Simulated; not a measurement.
Records of electronic-structure calculations.

## Lattice dynamics of CSeO (built on the sites of a database entry of CSO)

Symmetry: R3m, No. 160, trigonal system. The conventional cell has a = 6.670 Å, b = 6.670 Å, c = 6.025 Å, α = 90.00°, β = 90.00°, γ = 120.00°. C has 1 O at 1.16 Å and 1 Se at 1.71 Å nearest. Nearest to Se lie 1 C at 1.71 Å. Nearest to O lie 1 C at 1.16 Å. Farther neighbours and most contacts between anions are not listed.

```
method                                                  : DFT PBEsol, scalar-relativistic, plane waves, norm-conserving pseudopotentials
program                                                 : unnamed code
settings of one run                                     : cutoff 1170.09 eV, 6×6×6 k-mesh, 2×2×2 q-mesh, fixed occupations
cost                                                    : 5 runs, 7.9 min in all on 4 threads of Arm Neoverse V2, shared host (the runs of this entry)
notes                                                   : The structure was built from a prototype and need not be the compound’s stable phase. The program’s warnings: phonon interpolation lacks quadrupole term, rigid motions above zero and vibrations at or below zero. The program warns that the interpolation holds no quadrupole term, so branches close to Γ can be off in this crystal. The starting cell was built on a prototype and not taken from a measurement, so the phase need not exist. With the macroscopic field of the longitudinal modes the top of the zone-centre spectrum lies at 2055 cm⁻¹, against 1987 cm⁻¹ without it. [rest of the remark cut]
space group after relaxation (within 0.01 Å)            : R3m
volume per atom                                         : 25.8 Å³
gap on the k-mesh                                       : 4.09 eV
highest optical mode at the zone centre (no LO-TO term) : 1987 cm⁻¹
top of the zone-centre spectrum with the field          : 2055 cm⁻¹
lowest optical zone-centre mode                         : 61.6 cm⁻¹
mean high-frequency dielectric constant                 : 2.53
mean static dielectric constant                         : 2.72
largest Born charge (third of the trace)                : 1.14 e
lowest mode on the q mesh (acoustic modes at Γ apart)   : 18.0 cm⁻¹
highest frequency on the path or at a solved wavevector : 2055 cm⁻¹
imaginary modes on the 2×2×2 q mesh                     : none
```

No mode is imaginary at the 4 irreducible wavevectors solved, but between them the interpolated path dips to 14.1i cm⁻¹, so stability is not settled. Without the field, the optical modes at Γ span 62 to 1987 cm⁻¹.

[Logs are printed without paths, hosts, clocks, repeated set-up lines and the standing remarks that a program may print on its own settings, such as how far it seeks lower states.]

[Hosts, paths, dates, database ids (printed as entryN), source tags and the programs' standing remarks are cut or masked in the printed files.]
